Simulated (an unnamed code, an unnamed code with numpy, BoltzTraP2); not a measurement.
# Band extrema and thermoelectric coefficients of Ba2SeO (invented, alpha-NaFeO2 type), part 2 of 2

Wanted: the gap, valleys, effective masses and constant-relaxation-time transport of Ba2SeO (invented, alpha-NaFeO2 type).

unnamed code; DFT PBE, scalar-relativistic, plane waves, PAW.

So far, gap on the ground-state mesh (eV): step 2 (a first look on a coarse mesh) 1.58; step 3 (rough relaxation) 1.78; step 4 (relaxation) 1.82; step 5 (tight relaxation) 1.82.

### 8. Boltzmann transport at constant relaxation time

Boltzmann transport with one relaxation time: doping only moves the chemical potential, and τ drops out of the Seebeck and Hall coefficients.

This step: DFT PBE, scalar-relativistic, plane waves, PAW (unnamed code with numpy post-processing).

Numbers from this step:

| Property | Result |
| --- | --- |
| hole density-of-states mass at 300 K | 1.98 m_e, all valleys |
| electron density-of-states mass at 300 K | 1.19 m_e, all valleys; rough where light |
| gap used | 1.789 eV |

Rigid bands, constant relaxation time; rows that the mesh does not resolve are left out; y agrees with x. Transport, by row, the first 40 of 48 rows:

```csv
T (K),"doping (cm^-3, + holes)",mu - E_VBM (eV),S x (uV/K),S z (uV/K),sigma/tau x (1/(Ω m s)),sigma/tau z (1/(Ω m s)),kappa_e/tau x (W/(m K s)),kappa_e/tau z (W/(m K s)),S² sigma/tau x (W/(m K² s)),S² sigma/tau z (W/(m K² s)),"R_H, B along z (cm³/C)",Lorenz number (1e-8 V²/K²),conductivity mass (m_e),minority/majority carriers,mean S with tau ~ 1/DOS (uV/K)
300,-1.00e21,2.08,-36.1,-37.2,5.48e19,4.78e19,3.90e14,3.41e14,7.14e10,6.62e10,-0.00532,2.37,0.537,8.10e-37,-20.7
300,-3.00e20,1.92,-77,-77.6,1.76e19,1.51e19,1.17e14,1.01e14,1.04e11,9.07e10,-0.0177,2.23,0.505,1.30e-33,-51.2
300,-1.00e20,1.845,-138.8,-139.8,6.02e18,5.12e18,3.70e13,3.16e13,1.16e11,1.00e11,-0.0529,2.05,0.493,7.10e-32,-102.9
300,-3.00e19,1.795,-227.2,-228.4,1.83e18,1.55e18,1.06e13,8.99e12,9.46e10,8.10e10,-0.176,1.92,0.486,1.60e-30,-184.6
300,-1.00e19,1.762,-316.9,-318.2,6.14e17,5.19e17,3.45e12,2.94e12,6.17e10,5.26e10,-0.528,1.88,0.484,1.80e-29,-271.7
300,-3.00e18,1.728,-418.9,-420.2,1.84e17,1.56e17,1.03e12,8.73e11,3.24e10,2.75e10,-1.76,1.86,0.483,2.10e-28,-372.7
300,-1.00e18,1.699,-513.1,-514.4,6.16e16,5.20e16,3.42e11,2.90e11,1.62e10,1.38e10,-5.27,1.85,0.483,2.00e-27,-466.6
300,-1.00e17,1.64,-711.3,-712.6,6.16e15,5.20e15,3.41e10,2.90e10,3.11e9,2.64e9,-52.7,1.85,0.483,2.00e-25,-664.6
300,1.00e17,0.1692,787.8,776.3,3.29e15,1.70e15,1.87e10,9.12e9,2.04e9,1.02e9,72.7,1.87,1.02,2.00e-25,722.9
300,1.00e18,0.1096,589.5,578.1,3.29e16,1.70e16,1.87e11,9.12e10,1.14e10,5.67e9,7.27,1.87,1.02,2.00e-27,524.6
300,3.00e18,0.081,495,483.7,9.87e16,5.09e16,5.61e11,2.74e11,2.42e10,1.19e10,2.42,1.87,1.02,2.20e-28,430.3
300,1.00e19,0.049,392.1,381,3.29e17,1.69e17,1.88e12,9.13e11,5.05e10,2.45e10,0.724,1.88,1.02,1.90e-29,327.8
300,3.00e19,0.0184,299.8,289.2,9.81e17,5.00e17,5.67e12,2.74e12,8.82e10,4.18e10,0.24,1.91,1.03,1.90e-30,236.5
300,1.00e20,-0.0201,204.1,194.9,3.21e18,1.59e18,1.93e13,9.13e12,1.34e11,6.06e10,0.0708,1.99,1.06,1.30e-31,142.8
300,3.00e20,-0.0669,130.8,123.2,9.03e18,4.32e18,5.91e13,2.65e13,1.54e11,6.56e10,0.0233,2.15,1.13,7.20e-33,70.9
300,1.00e21,-0.1434,80.9,67.5,2.57e19,1.15e19,1.86e14,7.44e13,1.68e11,5.22e10,0.00667,2.37,1.34,1.10e-34,19
600,-1.00e21,2.072,-70.3,-72.6,5.40e19,4.74e19,7.20e14,6.40e14,2.67e11,2.50e11,-0.00533,2.23,0.544,1.00e-18,-42.6
600,-3.00e20,1.903,-136.6,-138.1,1.72e19,1.48e19,2.09e14,1.83e14,3.21e11,2.83e11,-0.0177,2.03,0.515,8.70e-17,-99
600,-1.00e20,1.811,-216.3,-217.8,5.86e18,5.03e18,6.72e13,5.83e13,2.74e11,2.38e11,-0.0531,1.92,0.505,1.60e-15,-172.8
600,-3.00e19,1.736,-314.1,-315.6,1.77e18,1.52e18,1.98e13,1.71e13,1.75e11,1.51e11,-0.177,1.87,0.501,2.20e-14,-267.6
600,-1.00e19,1.675,-407,-408.5,5.93e17,5.07e17,6.55e12,5.67e12,9.82e10,8.45e10,-0.53,1.85,0.5,2.20e-13,-359.5
600,-3.00e18,1.612,-510.1,-511.7,1.78e17,1.52e17,1.96e12,1.70e12,4.63e10,3.98e10,-1.77,1.84,0.499,2.50e-12,-462.3
600,-1.00e18,1.555,-604.6,-606.1,5.94e16,5.07e16,6.53e11,5.65e11,2.17e10,1.86e10,-5.3,1.84,0.499,2.20e-11,-556.7
600,-1.00e17,1.435,-802.9,-804.5,5.94e15,5.07e15,6.53e10,5.65e10,3.83e9,3.28e9,-53,1.84,0.499,2.20e-9,-755
600,1.00e17,0.4054,902.7,882.1,2.75e15,1.26e15,3.30e10,1.24e10,2.24e9,9.80e8,70.2,1.94,1.25,2.20e-9,817.1
600,1.00e18,0.2863,704.4,683.7,2.75e16,1.26e16,3.30e11,1.24e11,1.36e10,5.89e9,7.02,1.94,1.25,2.20e-11,618.7
600,3.00e18,0.2294,609.8,589.1,8.24e16,3.78e16,9.90e11,3.72e11,3.06e10,1.31e10,2.34,1.94,1.25,2.50e-12,524.2
600,1.00e19,0.1668,506.4,485.7,2.74e17,1.26e17,3.30e12,1.24e12,7.03e10,2.96e10,0.701,1.94,1.25,2.20e-13,420.8
600,3.00e19,0.1089,412.9,392.1,8.19e17,3.74e17,9.87e12,3.70e12,1.40e11,5.75e10,0.233,1.94,1.26,2.40e-14,327.2
600,1.00e20,0.0429,312.9,291.9,2.69e18,1.22e18,3.27e13,1.22e13,2.63e11,1.03e11,0.0695,1.96,1.28,2.00e-15,226.9
600,3.00e20,-0.0237,228.2,206.2,7.76e18,3.41e18,9.58e13,3.50e13,4.04e11,1.45e11,0.0228,1.99,1.34,1.80e-16,141.5
600,1.00e21,-0.1132,151.3,125.7,2.33e19,9.46e18,2.89e14,1.02e14,5.33e11,1.50e11,0.00644,2.02,1.51,9.80e-18,64.7
900,-1.00e21,2.058,-100.5,-104.3,5.29e19,4.68e19,9.83e14,8.99e14,5.34e11,5.08e11,-0.00535,2.09,0.554,1.80e-12,-64.3
900,-3.00e20,1.874,-179.8,-182.6,1.68e19,1.46e19,2.89e14,2.59e14,5.43e11,4.86e11,-0.0178,1.93,0.527,6.30e-11,-136.5
900,-1.00e20,1.76,-265.8,-268.4,5.70e18,4.92e18,9.44e13,8.40e13,4.02e11,3.54e11,-0.0533,1.86,0.518,8.20e-10,-219
900,-3.00e19,1.657,-366.3,-368.8,1.72e18,1.48e18,2.81e13,2.49e13,2.31e11,2.02e11,-0.177,1.83,0.515,1.00e-8,-317.9
900,-1.00e19,1.568,-460,-462.5,5.74e17,4.95e17,9.32e12,8.28e12,1.22e11,1.06e11,-0.532,1.82,0.514,9.70e-8,-411.1
900,-3.00e18,1.474,-563.4,-565.9,1.72e17,1.49e17,2.79e12,2.48e12,5.47e10,4.76e10,-1.77,1.82,0.514,1.10e-6,-514.3
900,-1.00e18,1.389,-658,-660.4,5.75e16,4.95e16,9.32e11,8.27e11,2.49e10,2.16e10,-5.32,1.82,0.514,9.90e-6,-608.8
900,-1.00e17,1.21,-855.3,-858.3,5.76e15,4.96e15,1.05e11,8.76e10,4.21e9,3.65e9,-53.1,2.01,0.514,9.90e-4,-806.9
```

Mean of the diagonal. Table of Seebeck coefficient by p-type doping:

```csv
p-type doping (cm^-3),300 K (μV/K),600 K (μV/K),900 K (μV/K)
1.0e17,784,896,957
1.0e18,586,698,766
3.0e18,491,603,672
1.0e19,388,500,568
3.0e19,296,406,474
1.0e20,201,306,372
3.0e20,128,221,282
1.0e21,76.4,143,192
```

The density of states has structure finer than the step of the table below, so its rows give means over 0.1 eV, whole bins alone (the curve runs from -1.5 to 3.28 eV). Peaks (eV: height): -1.38: 15.7, -1.12: 10.6, -0.70: 12.1, 2.94: 2.18.

Table of density of states by energy, zero at the valence-band maximum; means over each step:

```
energy (eV)  density of states (states/eV/cell)
       -1.4                                11.1
       -1.3                                11.8
       -1.2                                7.43
       -1.1                                6.76
       -1.0                                3.50
       -0.9                                9.70
       -0.8                                10.7
       -0.7                                11.3
       -0.6                                6.47
       -0.5                                5.15
       -0.4                                4.76
       -0.3                                4.34
       -0.2                                2.52
       -0.1                               0.937
        0.0                               0.160
        0.1                                   0
        0.2                                   0
        0.3                                   0
        0.4                                   0
        0.5                                   0
        0.6                                   0
        0.7                                   0
        0.8                                   0
        0.9                                   0
        1.0                                   0
        1.1                                   0
        1.2                                   0
        1.3                                   0
        1.4                                   0
        1.5                                   0
        1.6                                   0
        1.7                                   0
        1.8                               0.102
        1.9                               0.343
        2.0                               0.501
        2.1                               0.643
        2.2                               0.779
        2.3                               0.924
        2.4                                1.07
        2.5                                1.25
        2.6                                1.51
        2.7                                1.91
        2.8                                2.03
        2.9                                2.13
        3.0                                2.01
        3.1                                1.57
        3.2                                1.42
```

Settings: bands on 18×18×18 points, 3238 star functions (5 a point), sums on 120×120×120; no shift of the gap.

The thermal density-of-states mass of electrons, 1.2 mₑ, agrees with 1.2 mₑ from the curvature and the valley count.

### 9. The same bands in BoltzTraP2

BoltzTraP2 reads the same dense bands, as an independent check.

This step: DFT PBE, scalar-relativistic, plane waves, PAW; rigid bands, constant relaxation time (BoltzTraP2 26.3.1).

Started as:

```sh
btp2 -vv -n 2 interpolate -m 5 -e -0.1 -E 0.1 boltztrap.boltztrap
btp2 -vv -n 2 integrate interpolation.bt2 250:800:250
```

Run time: 5.2 s. Hardware: 2 threads of Intel Xeon 6975P-C (Granite Rapids), shared host; peak memory 1.2 GiB.

Resolved: 1.6 or more steps of the interpolation mesh to the thermal or Fermi wavevector, and some 400 points in the thermal shell; interpolated between the rows of .condtens and .halltens to the stated doping; y agrees with x. Transport, by row:

| T (K) | doping (cm^-3, + holes) | mu - E_VBM (eV) | S x (uV/K) | S z (uV/K) | sigma/tau x (1/(Ω m s)) | sigma/tau z (1/(Ω m s)) | kappa_e/tau x (W/(m K s)) | kappa_e/tau z (W/(m K s)) | R_H xyz, B along z (cm³/C) | resolved by the mesh |
| --- | --- | --- | --- | --- | --- | --- | --- | --- | --- | --- |
| 250 | -1.00e21 | 2.08 | -31.6 | -30.3 | 5.46e19 | 4.77e19 | 3.29e14 | 2.88e14 | -0.00535 | yes |
| 250 | -3.00e20 | 1.922 | -66 | -66.5 | 1.77e19 | 1.50e19 | 9.96e13 | 8.65e13 | -0.0175 | yes |
| 250 | -1.00e20 | 1.849 | -121.4 | -121.4 | 6.06e18 | 5.16e18 | 3.18e13 | 2.70e13 | -0.0528 | yes |
| 250 | -3.00e19 | 1.803 | -205.2 | -206.3 | 1.85e18 | 1.57e18 | 9.02e12 | 7.62e12 | -0.175 | yes |
| 250 | -1.00e19 | 1.773 | -293.4 | -294.6 | 6.20e17 | 5.24e17 | 2.93e12 | 2.48e12 | -0.524 | yes |
| 250 | -1.00e18 | 1.721 | -488.7 | -490 | 6.22e16 | 5.24e16 | 2.89e11 | 2.44e11 | -5.24 | yes |
| 250 | 1.00e18 | 0.0845 | 561.5 | 550.3 | 3.41e16 | 1.80e16 | 1.61e11 | 8.12e10 | 7.26 | yes |
| 250 | 1.00e19 | 0.0337 | 364.9 | 353.8 | 3.40e17 | 1.79e17 | 1.61e12 | 8.14e11 | 0.721 | yes |
| 250 | 3.00e19 | 0.0074 | 273.8 | 263.2 | 1.02e18 | 5.27e17 | 4.85e12 | 2.44e12 | 0.237 | yes |
| 250 | 1.00e20 | -0.0271 | 180.2 | 172.1 | 3.32e18 | 1.66e18 | 1.65e13 | 8.12e12 | 0.07 | yes |
| 250 | 3.00e20 | -0.0711 | 110.7 | 105.1 | 9.24e18 | 4.47e18 | 5.05e13 | 2.35e13 | 0.0233 | yes |
| 250 | 1.00e21 | -0.1465 | 66.7 | 56.8 | 2.61e19 | 1.17e19 | 1.57e14 | 6.54e13 | 0.00672 | yes |
| 500 | -1.00e21 | 2.075 | -59.1 | -60.9 | 5.43e19 | 4.75e19 | 6.18e14 | 5.46e14 | -0.00533 | yes |
| 500 | -3.00e20 | 1.911 | -119 | -120.6 | 1.74e19 | 1.50e19 | 1.80e14 | 1.56e14 | -0.0176 | yes |
| 500 | -1.00e20 | 1.825 | -195.1 | -196.3 | 5.94e18 | 5.07e18 | 5.76e13 | 4.97e13 | -0.0528 | yes |
| 500 | -3.00e19 | 1.759 | -291 | -292.2 | 1.80e18 | 1.53e18 | 1.69e13 | 1.45e13 | -0.176 | yes |
| 500 | -1.00e19 | 1.707 | -383.3 | -384.5 | 6.02e17 | 5.12e17 | 5.57e12 | 4.79e12 | -0.527 | yes |
| 500 | -1.00e18 | 1.606 | -580.6 | -581.8 | 6.02e16 | 5.12e16 | 5.54e11 | 4.76e11 | -5.27 | yes |
| 500 | 1.00e18 | 0.2231 | 671.4 | 654.6 | 2.94e16 | 1.40e16 | 2.96e11 | 1.19e11 | 7.06 | yes |
| 500 | 1.00e19 | 0.1233 | 473.7 | 456.9 | 2.93e17 | 1.40e17 | 2.97e12 | 1.19e12 | 0.705 | yes |
| 500 | 3.00e19 | 0.0746 | 380.5 | 363.7 | 8.74e17 | 4.15e17 | 8.90e12 | 3.55e12 | 0.235 | yes |
| 500 | 1.00e20 | 0.0181 | 281.7 | 264.7 | 2.86e18 | 1.34e18 | 2.96e13 | 1.17e13 | 0.07 | yes |
| 500 | 3.00e20 | -0.0412 | 200 | 182 | 8.19e18 | 3.73e18 | 8.75e13 | 3.34e13 | 0.023 | yes |
| 500 | 1.00e21 | -0.125 | 130.6 | 107.6 | 2.42e19 | 1.01e19 | 2.66e14 | 9.55e13 | 0.00652 | yes |
| 750 | -1.00e21 | 2.066 | -85.9 | -88.9 | 5.35e19 | 4.71e19 | 8.61e14 | 7.75e14 | -0.00534 | yes |
| 750 | -3.00e20 | 1.89 | -159.8 | -162.1 | 1.71e19 | 1.47e19 | 2.51e14 | 2.21e14 | -0.0177 | yes |
| 750 | -1.00e20 | 1.788 | -243.4 | -245.5 | 5.80e18 | 4.98e18 | 8.13e13 | 7.14e13 | -0.053 | yes |
| 750 | -3.00e19 | 1.699 | -342.9 | -344.9 | 1.75e18 | 1.50e18 | 2.41e13 | 2.11e13 | -0.176 | yes |
| 750 | -1.00e19 | 1.624 | -436.3 | -438.2 | 5.85e17 | 5.02e17 | 7.99e12 | 7.00e12 | -0.529 | yes |
| 750 | -1.00e18 | 1.474 | -634.1 | -636 | 5.86e16 | 5.02e16 | 7.96e11 | 6.96e11 | -5.29 | yes |
| 750 | 1.00e18 | 0.3876 | 743.4 | 719.1 | 2.51e16 | 1.08e16 | 3.55e11 | 1.31e11 | 6.87 | yes |
| 750 | 1.00e19 | 0.2384 | 545.4 | 521.2 | 2.50e17 | 1.08e17 | 3.56e12 | 1.32e12 | 0.686 | yes |
| 750 | 3.00e19 | 0.1666 | 451.5 | 427.2 | 7.48e17 | 3.22e17 | 1.06e13 | 3.94e12 | 0.228 | yes |
| 750 | 1.00e20 | 0.086 | 350.3 | 325.9 | 2.46e18 | 1.05e18 | 3.51e13 | 1.30e13 | 0.0681 | yes |
| 750 | 3.00e20 | 0.0074 | 262.5 | 237.6 | 7.17e18 | 2.99e18 | 1.02e14 | 3.79e13 | 0.0223 | yes |
| 750 | 1.00e21 | -0.0925 | 177.3 | 151.6 | 2.19e19 | 8.53e18 | 3.11e14 | 1.16e14 | 0.00632 | yes |

### 10. What came out

```
gap                                                      : 1.789 eV, indirect
valence-band maximum                                     : Γ
conduction-band minimum                                  : F
electron masses (mₑ)                                     : 0.319, 0.395, 1.41
electron valleys                                         : 3
hole masses along [100], from the top branch down (mₑ)   : 1.39, 0.292
hole masses along [001], from the top branch down (mₑ)   : 1.27, 1.27
Seebeck coefficient at 300 K, n-type 1e19 cm⁻³ (x, y, z) : -317, -317, -318 µV/K
Seebeck coefficient at 300 K, p-type 1e19 cm⁻³ (x, y, z) : 392, 392, 381 µV/K
```

**Reading.** Ba2SeO (invented, alpha-NaFeO2 type) has an indirect gap of 1.79 eV at this level, from Γ to F, with conductivity masses of 0.47 mₑ (from the curvature) for electrons and 1.0 mₑ (thermal average) for holes. The conduction valley is strongly anisotropic: its heaviest mass is 4.4 times its lightest. The valence top is 2-fold degenerate, so holes have several branches whose masses depend on direction. At 1e20 cm⁻³ and 300 K the power factor over τ is about equal for electrons and holes. Between 1e17 and 1e18 cm⁻³ the Seebeck coefficient of holes falls by 198 µV/K, the (k/e) ln 10 = 198 µV/K a decade of a non-degenerate gas. The Lorenz number goes from 1.87 there (1.86 for one parabolic band at constant τ) to 2.37 at 1e21 cm⁻³, near the degenerate limit of 2.44, in 1e-8 V²/K². Semilocal functionals usually give gaps that are too small, and light masses that are too light along with them. Spin–orbit coupling is left out, which can shift and split bands of the heavier elements. The structure was built on a prototype and is not known to exist; its stability against other structures was not tested.

[Launcher and loader lines and one remark on files are left out of these logs.]

[Logs are printed without paths, hosts, clocks, repeated set-up lines and the standing remarks that a program may print on its own settings, such as how far it seeks lower states.]

[Hosts, paths, dates, database ids (printed as entryN), source tags and the programs' standing remarks are cut or masked in the printed files.]
